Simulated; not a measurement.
## Kohn anomalies in Os-Ru-Os stack of (111) layers

Aim: see how the phonons of Os-Ru-Os stack of (111) layers along the first symmetry line respond to the electronic smearing. The first relaxation steps of the session are not shown, so no cell shown is the starting entry, unless a step says so.

Method: DFT LDA, scalar-relativistic, plane waves, PAW; PAW set soft_1.

### Step 1. The cell after earlier relaxation steps

The cell holds 3 atoms: 2 Os and 1 Ru. Its edges and angles: a = 2.632 Å, b = 2.632 Å, c = 32.529 Å, α = 90.0°, β = 90.0°, γ = 120.0°. Vacuum lies along c.

### Step 2. Tight relaxation

Phonons are second derivatives about the minimum, so the remaining forces must be small: the thresholds are tightened. Earlier relaxation steps are not shown.

The input, input.yaml:

```yaml
crystal:
  lattice:
    - [2.6324622817, 0.0, 0.0]
    - [-1.3162311408, 2.2797792104, 0.0]
    - [0.0, 0.0, 32.5290788497]
  atoms:
    - { symbol: Os, position: [0.0, 0.0, 0.1709737272] }
    - { symbol: Ru, position: [0.3333333333, 0.6666666667, 0.2361662325] }
    - { symbol: Os, position: [0.6666666667, 0.3333333333, 0.3013587379] }
  periodic: [true, true, false]
kpoints:
  mp_grid: { grid: [12, 12, 1] }
hamiltonian:
  xc: lda
  pseudopotentials: { kind: paw, paw: { folder: soft_1 }, xc_functional: pbe }
scf:
  occupations: { method: methfessel_paxton, width: 0.2 }
output:
  forces: true
  stress: true
  eigenvalues: true
  write_density: true
  write_potential: true
  elf: true
  volumetric_format: npy
relax:
  adjacent_minimum: "off"
  f_tol: 0.001
  max_steps: 60
  cell: { stress_2d_tol: 0.002 }
```

Started as:

```sh
> dft run input.yaml --threads 4 --pin off --max-ram 12288MiB --backend cpu --events-out ev --progress --plain --runs-dir out
```

Numbers of over 12 decimals in the logs are rounded to 6 here.

What it wrote:

```text
[the first part of the log is left out]
  E_paw        = -20946.856906  (= ΣΔE_a)
  E_vpaw       = -801.011512  (= ΣTr[D̂ρ^β])
  E_aug_tail   = 0.001460  (compensation charges beyond the density's cutoff)
  E_ewald      = 99627.962647
  E_core_change = 1.297330  (= ΣΔE_core)
  E_smearing   = 0.007214  (= −TS)
  E_closure    = -0.000000  (closes the sum)
  Σ components = -27994.724683   (vs F -27994.724683, Δ=0.00e0)
--- Forces (eV/Å), atoms counted from 1 ---
  atom   1  Os     0.00000000     0.00000000     0.00000481
  atom   2  Ru    -0.00000000     0.00000000     0.00000000
  atom   3  Os     0.00000000    -0.00000000    -0.00000481
  max |Σ_I F_I| component: 4.63e-18 eV/Å
--- 2D stress c σ (N/m, compression-positive) ---
        0.000109       0.000000      -0.000000
        0.000000       0.000109      -0.000000
       -0.000000      -0.000000       0.000000
  P = ½ c Tr σ = 0.0001 N/m
--- Band table (eV; the first three rows and the last of 19) ---
  k-point 0: bands = ["-91.9497", "-91.9496", "-78.8605", "-51.4084", "-51.3081", "-50.7374", "-50.7374", "-50.7357", "-50.7357", "-48.8706", "-48.3640", "-48.3640", "-14.9066", "-13.9361", "-12.6933", "-8.8654", "-8.7554", "-8.7206", "-8.7206", "-8.3784", "-8.3784", "-7.9739", "-7.9739", "-6.6485", "-5.8712", "-5.8712", "-5.1248", "-4.6555", "-4.6555"]
  k-point 1: bands = ["-91.9433", "-91.9432", "-78.8505", "-51.3931", "-51.2997", "-50.8141", "-50.8127", "-50.7553", "-50.7533", "-48.8640", "-48.4300", "-48.3795", "-14.5961", "-13.6076", "-12.4278", "-9.2239", "-8.9414", "-8.8779", "-8.4946", "-8.2083", "-8.2028", "-8.0867", "-7.6968", "-7.0619", "-5.9859", "-5.9717", "-5.9310", "-4.6534", "-4.1632"]
  k-point 2: bands = ["-91.9259", "-91.9258", "-78.8228", "-51.3521", "-51.2770", "-51.0222", "-51.0161", "-50.8037", "-50.8010", "-48.8477", "-48.6077", "-48.4217", "-13.7725", "-12.7770", "-11.7719", "-9.8958", "-9.5501", "-9.0461", "-8.3968", "-8.1537", "-7.9303", "-7.7746", "-7.5446", "-6.8952", "-6.8924", "-5.9996", "-5.9007", "-4.7174", "-3.5987"]
  k-point 18: bands = ["-91.8420", "-91.8420", "-78.6890", "-51.5236", "-51.4949", "-51.4949", "-51.4936", "-51.1547", "-51.1547", "-49.0260", "-49.0260", "-48.7824", "-11.1633", "-11.1633", "-10.9320", "-9.9694", "-9.9694", "-8.7979", "-8.3060", "-8.2843", "-8.2797", "-8.2797", "-6.2328", "-6.2328", "-4.4375", "-4.4375", "-4.1558", "1.6676", "1.6676"]
--- Relaxed structure (5 steps of the walk, 4 accepted, 1 SCFs on fresh bases) ---
  F+E_penalty+E_count = -27994.72468316 eV   max|allowed force component| = 4.806e-6 eV/Å   (the final SCF, on the basis selected at the relaxed cell)
  cell:  # Å, volume = 195.2310 Å³
    - [2.632529, -2.8868254732723508e-11, 0]
    - [-1.316265, 2.279837, 0]
    - [0, 0, 32.5290788497]
  atoms:
    - { symbol: Os, position: [0, 0, 0.170995] }
    - { symbol: Ru, position: [0.333333, 0.666667, 0.236166] }
    - { symbol: Os, position: [0.666667, 0.333333, 0.301338] }
```

Run time: 13 s. Hardware: 4 threads of Arm Neoverse V1, shared host; peak memory 0.53 GiB; 50 s of CPU time.

Little changed from the start: no atom moved by 0.005 Å and no cell edge by 0.1 %.

This step gave:

```yaml
metallic_on_mesh: yes
gap_on_the_k_mesh: 0 eV
```

Electrostatic potential energy in the ca plane at fractional y = 0.333, with atoms of Os within 0.2 Å of it. With pseudopotentials it is smooth inside the atoms' cores, unlike the true potential.

Ten even steps from '0' (-62 eV) to '9' (0 eV), each cell a mean:
```
99999999999998777898878885102689999999999999
99999999999999888999888872000489999999999999
99999999999999988999989861000389999999999999
99999999999999888999888872000489999999999999
99999999999998767888767886214799999999999999
99999999999997534787535888767899999999999999
99999999999997424787424788888999999999999999
99999999999998545787546888667899999999999999
```
Columns run along c (16.0 Å, from fractional 0.00 to 0.49 of the cell; values clipped at the 3rd and 97th percentile), rows up along a (2.6 Å). Atoms in or near the plane, at fractional coordinates: Os at (0.30, 0.67).

ELF in the ca plane at fractional y = 0.333, with atoms of Os within 0.2 Å of it. It is the smooth field of the valence electrons, not physical close to the nuclei.

Ten even steps from '0' (0.00) to '9' (0.60), each cell a mean:
```
00000000013455554443444556898533210000000000
00000000013466665433444558989732110000000000
00000000013566765433445558879732110000000000
00000000013456655433444557999632110000000000
00000000012445554444454455787533210000000000
00000000012344666554575455555554210000000000
00000000012345676554676445556654310000000000
00000000012344665554565454555544210000000000
```
Columns run along c (16.0 Å, from fractional 0.00 to 0.49 of the cell), rows up along a (2.6 Å). Atoms in or near the plane, at fractional coordinates: Os at (0.30, 0.67).

Valence density in the ca plane at fractional y = 0.333, with atoms of Os within 0.2 Å of it. It is the smooth field of the valence electrons, not physical close to the nuclei.

Ten steps, logarithmic in the rise over the least value, from '0' (0.0 e/Å³) to '9' (8.4 e/Å³), each cell a mean:
```
00000000000123454333444346787421000000000000
00000000000123343323333357998631000000000000
00000000000112333322333358999631000000000000
00000000000123343333333347998631000000000000
00000000000123454433454445776421000000000000
00000000000124566444565434454321000000000000
00000000000124676544676433443321000000000000
00000000000124566444565434554321000000000000
```
Columns run along c (16.0 Å, from fractional 0.00 to 0.49 of the cell), rows up along a (2.6 Å). Atoms in or near the plane, at fractional coordinates: Os at (0.30, 0.67).

### Step 3. Wavevectors along a line: Fermi–Dirac smearing of 0.1 eV

Each wavevector is solved by itself, so no interpolation smooths a dip of the branch.

The input, input.yaml:

```yaml
crystal:
  lattice:
    - [2.6325290245, 0.0, 0.0]
    - [-1.3162645122, 2.2798370114, 0.0]
    - [0.0, 0.0, 32.5290788497]
  atoms:
    - { symbol: Os, position: [0.0, 0.0, 0.1709947203] }
    - { symbol: Ru, position: [0.3333333333, 0.6666666667, 0.2361662325] }
    - { symbol: Os, position: [0.6666666667, 0.3333333333, 0.3013377447] }
  periodic: [true, true, false]
kpoints:
  mp_grid: { grid: [18, 18, 1] }
hamiltonian:
  xc: lda
  pseudopotentials: { kind: paw, paw: { folder: soft_1 }, xc_functional: pbe }
scf:
  occupations: { method: fermi_dirac, width: 0.1 }
output:
  eigenvalues: true
phonons:
  method: dfpt
  qpoints:
    - [0, 0, 0]
    - [0.166666667, 0.0, 0.0]
    - [0.333333333, 0.0, 0.0]
    - [0.5, 0.0, 0.0]
```

What it wrote:

```text
Warning: crystal.symmetry: narrowed to the stabiliser of the run's FFT grids — unitary ops 12 → 6. A phonons.method: dfpt run fills in the rows of the dynamical matrix that it does not solve by its symmetry operations, which is exact only for operations that map its FFT grids onto themselves: filled in by any other, the frequencies could depend on the order in which like atoms are typed, or, by more than the grids' own error, on where the crystal sits among the grids' points. Excluded: 6 operations. The run can therefore solve more perturbations, solve them on more k-points, or both, and cost more. [rest of the remark cut]
The run solves and reports these wavevectors of phonons.qpoints, in the list's order, at another value: [0.166666667, 0.0, 0.0] as [0.166667, 0.0, 0.0], [0.333333333, 0.0, 0.0] as [0.333333, 0.0, 0.0].
[...]
Crystal: 3 atoms, lattice volume = 195.231 Å³
Basis set: ecut = 420 eV, 3919 PW (Γ), exchange–correlation on 36×36×450 points (8 copies of the dense FFT grid, shifted against one another)
Bands: 29, of which v1, the nominal top of the filled ones, is band 24 counted from 1 (23 counted from 0)
Symmetry: 12 space group operations
k-points: 37 of 324 (irreducible under 6 space group operations, time reversal used)
[...]
SCF iter   1: F=—  HF=-27996.824942 eV  |F-HF|=—  |Δ(HF+E_count)|=         —  Δρ=6.18e-2  dr2=1.29e1  ethr=3.10e-3  ⟨swp⟩=16.4  Hψ=20701  notcnv=0  defer=23
automatic band count: the SCF goes on with 34 bands, as 29 were too few: the levels above may hold too much charge
[...]
SCF iter   2: F=—  HF=-27997.149487 eV  |F-HF|=—  |Δ(HF+E_count)|=   3.25e-1  Δρ=6.07e-2  dr2=1.03e1  ethr=3.10e-3  ⟨swp⟩=5.3  Hψ=4496  notcnv=0  defer=55
[...]
SCF iter  11: F=-27994.746901 eV  HF=-27994.746901 eV  |F-HF|=9.82e-11  |Δ(HF+E_count)|=  1.46e-10  Δρ=2.71e-8  dr2=1.82e-12  ethr=1.00e-12  ⟨swp⟩=27.3  Hψ=11796  notcnv=0
SCF 1 converged in 11 iterations: F = -27994.746901 eV  dr2 = 1.82e-12
[...]
NSCF: frozen V_eff on 37 k-points
WARN: eigensolver did not converge (k=29): 1 band(s) unlocked after 3 eigensolves, warm-restarted (20 sweeps on the last) at ethr=1.92e-12 eV (storage-precision floor; scheduled 1.00e-12 eV) (lowest unlocked band 33, counted from 0; max residual 9.35e-6 eV among the unlocked bands, 9.35e-6 eV over every band; other slots of this pass that fall short are told together in one closing line; warning suppressed until the next SCF loop or pass starts)
[...]
DFPT response loops at q = (0, 0, 0) (fractional): preconditioner auto → none (partly filled bands, converged f_vac=0.738); β = 0.50; Broyden in place of MSR1
[...]
SCF converged after 11 iterations
Free energy (F): -27994.746901 eV
[...]
Internal energy: -27994.658206 eV  (E = F + TS)
E sigma→0 (E₀):  -27994.702554 eV
Entropy (-TS):   -0.088695 eV (-29.565 meV/atom)
Fermi energy:    -5.684999 eV
[...]
--- Band table (eV; the first three rows and the last of 37) ---
  k-point 0: bands = [... 20 lower, -8.3721, -7.9825, -7.9825, -6.6375, -5.8501, -5.8501, -5.1140, -4.6486, ... 6 higher]
  k-point 1: bands = [... 20 lower, -8.2522, -8.0459, -7.8587, -6.8425, -5.9165, -5.9024, -5.5669, -4.6443, ... 6 higher]
  k-point 2: bands = [... 20 lower, -8.0798, -8.0764, -7.4928, -7.2737, -6.2948, -6.0012, -5.9640, -4.6554, ... 6 higher]
  k-point 36: bands = [... 20 lower, -8.2841, -8.2841, -6.2100, -6.2100, -4.4171, -4.4171, -4.1311, 1.6720, ... 6 higher]
  ° read free of the cell's end (the report's vacuum.weakly_bound_levels)
--- Phonons (Γ-DFPT): 6 representative perturbations + reference (Σ response iterations 31) ---
  ASR residual: 7.715e-4 → 0.000e0 eV/Å²; symmetrization residual: 4.852e-5 eV/Å²
  The last average, over the group as it would stand without the narrowing to the FFT grids, took up to 5.583e-6 eV/Å² of the zone centre's force constants
  ASR residual per site (eV/Å²): 4.07e-4 7.72e-4 4.03e-4
  Γ frequencies (cm⁻¹): 0.00 0.00 0.00 80.53 80.53 140.54 140.54 152.84 247.62
  non-analytic LO–TO correction: not included (Born effective charges unavailable; polar crystals: no LO–TO splitting at Γ)
--- Phonons (arbitrary-q DFPT): 4 explicit q-points ---
  q = [0, 0, 0] (of the zone-centre solve; hermiticity 5.39e-6, symmetrization 2.52e-11, taken by the last average 3.10e-7): -0.00 -0.00 0.00 80.53 80.53 140.54 140.54 152.84 247.62
  q = [0.166667, 0, 0] (6 solved perturbations in 1485 linear systems a pass and spin channel, the states on 324 of 324 k-point pairs; hermiticity 3.64e-6, symmetrization 2.95e-10, taken by the last average 6.87e-7): 55.87 76.46 104.65 125.23 138.25 151.05 167.70 206.90 238.32
[...]
sum rule: each row above includes the acoustic sum rule's correction from the zone centre's row sums; it moved no ω² by more than (1.44 cm⁻¹)²
```

Elapsed: 14 min, on 4 threads; peak memory 3.6 GiB; 54 min of CPU time.

Each wavevector solved by linear response. Table of frequency by |q| along the line; 7 of 9 lines:

```csv
|q| along the line (Å⁻¹),mode 1 (cm⁻¹),mode 2 (cm⁻¹),mode 3 (cm⁻¹),mode 4 (cm⁻¹),mode 5 (cm⁻¹),mode 6 (cm⁻¹),mode 7 (cm⁻¹)
0.000,0,0,0,80.5,80.5,141,141
0.459,55.9,76.5,105,125,138,151,168
0.919,107,111,123,134,172,179,188
1.378,100,110,112,149,162,168,172
```

### Step 4. Phonons along a line: Fermi–Dirac smearing of 0.25 eV

The smearing blurs the Fermi surface that screens the phonons; a Fermi–Dirac width is an electronic temperature.

Changes to input.yaml since step 3:

```diff
@@ -16,3 +16,3 @@
 scf:
-  occupations: { method: fermi_dirac, width: 0.1 }
+  occupations: { method: fermi_dirac, width: 0.25 }
 output:
```

Wider smearing eases the sum over k-points of a metal but moves the result away from its zero-temperature value.

What it wrote:

```text
[...]
band count auto-derived: 32 (N_el = 48.0; filled up to band 24; 29 by the electrons, moments and atoms)
[...]
Crystal: 3 atoms, lattice volume = 195.231 Å³
Basis set: ecut = 420 eV, 3919 PW (Γ), exchange–correlation on 36×36×450 points (8 copies of the dense FFT grid, shifted against one another)
Bands: 32, of which v1, the nominal top of the filled ones, is band 24 counted from 1 (23 counted from 0)
Symmetry: 12 space group operations
k-points: 37 of 324 (irreducible under 6 space group operations, time reversal used)
[...]
SCF iter   1: F=—  HF=-27997.022976 eV  |F-HF|=—  |Δ(HF+E_count)|=         —  Δρ=6.03e-2  dr2=1.21e1  ethr=3.10e-3  ⟨swp⟩=14.5  Hψ=9821  notcnv=0
[...]
SCF iter  11: F=-27994.998149 eV  HF=-27994.998149 eV  |F-HF|=3.42e-10  |Δ(HF+E_count)|=  4.00e-11  Δρ=3.46e-8  dr2=2.13e-12  ethr=1.00e-12  ⟨swp⟩=20.5  Hψ=10847  notcnv=0
SCF 1 converged in 11 iterations: F = -27994.998149 eV  dr2 = 2.13e-12
[...]
SCF converged after 11 iterations
Free energy (F): -27994.998149 eV
[...]
Internal energy: -27994.383988 eV  (E = F + TS)
E sigma→0 (E₀):  -27994.691068 eV
Entropy (-TS):   -0.614161 eV (-204.720 meV/atom)
Fermi energy:    -5.654723 eV
[...]
--- Band table (eV; the first three rows and the last of 37) ---
  k-point 0: bands = [... 20 lower, -8.3822, -7.9858, -7.9858, -6.6526, -5.8661, -5.8661, -5.1324, -4.6764, ... 4 higher]
  k-point 1: bands = [... 20 lower, -8.2675, -8.0502, -7.8621, -6.8591, -5.9326, -5.9183, -5.5865, -4.6717, ... 4 higher]
  k-point 2: bands = [... 20 lower, -8.0913, -8.0872, -7.4962, -7.2925, -6.3140, -6.0163, -5.9812, -4.6821, ... 4 higher]
  k-point 36: bands = [... 20 lower, -8.2911, -8.2911, -6.2278, -6.2278, -4.4392, -4.4392, -4.1470, 1.6603, ... 4 higher]
[...]
ASR residual: 1.638e-3 → 0.000e0 eV/Å²; symmetrization residual: 4.402e-5 eV/Å²
[...]
ASR residual per site (eV/Å²): 1.64e-3 3.47e-4 1.64e-3
  Γ frequencies (cm⁻¹): 0.00 0.00 0.00 78.68 78.68 137.49 137.49 149.68 241.21
[...]
--- Phonons (arbitrary-q DFPT): 4 explicit q-points ---
[...]
```

Run time: 15 min. Hardware: 4 threads; peak memory 3.6 GiB; 60 min of CPU time.

Each wavevector solved by linear response. Frequency against |q| along the line; 7 of 9 lines:

```csv
|q| along the line (Å⁻¹),mode 1 (cm⁻¹),mode 2 (cm⁻¹),mode 3 (cm⁻¹),mode 4 (cm⁻¹),mode 5 (cm⁻¹),mode 6 (cm⁻¹),mode 7 (cm⁻¹)
0.000,0,0,0,78.7,78.7,137,137
0.459,55.3,76.8,103,123,136,148,161
0.919,109,111,122,133,174,178,182
1.378,103,112,114,150,167,171,182
```

Against step 3 (now smearing width 0.25 eV), the free energy moves by -83.7 meV an atom.

(Part 1 of 2 ends here.)

[Logs are printed without paths, hosts, clocks, repeated set-up lines and the standing remarks that a program may print on its own settings, such as how far it seeks lower states.]

[Hosts, paths, dates, database ids (printed as entryN), source tags and the programs' standing remarks are cut or masked in the printed files.]
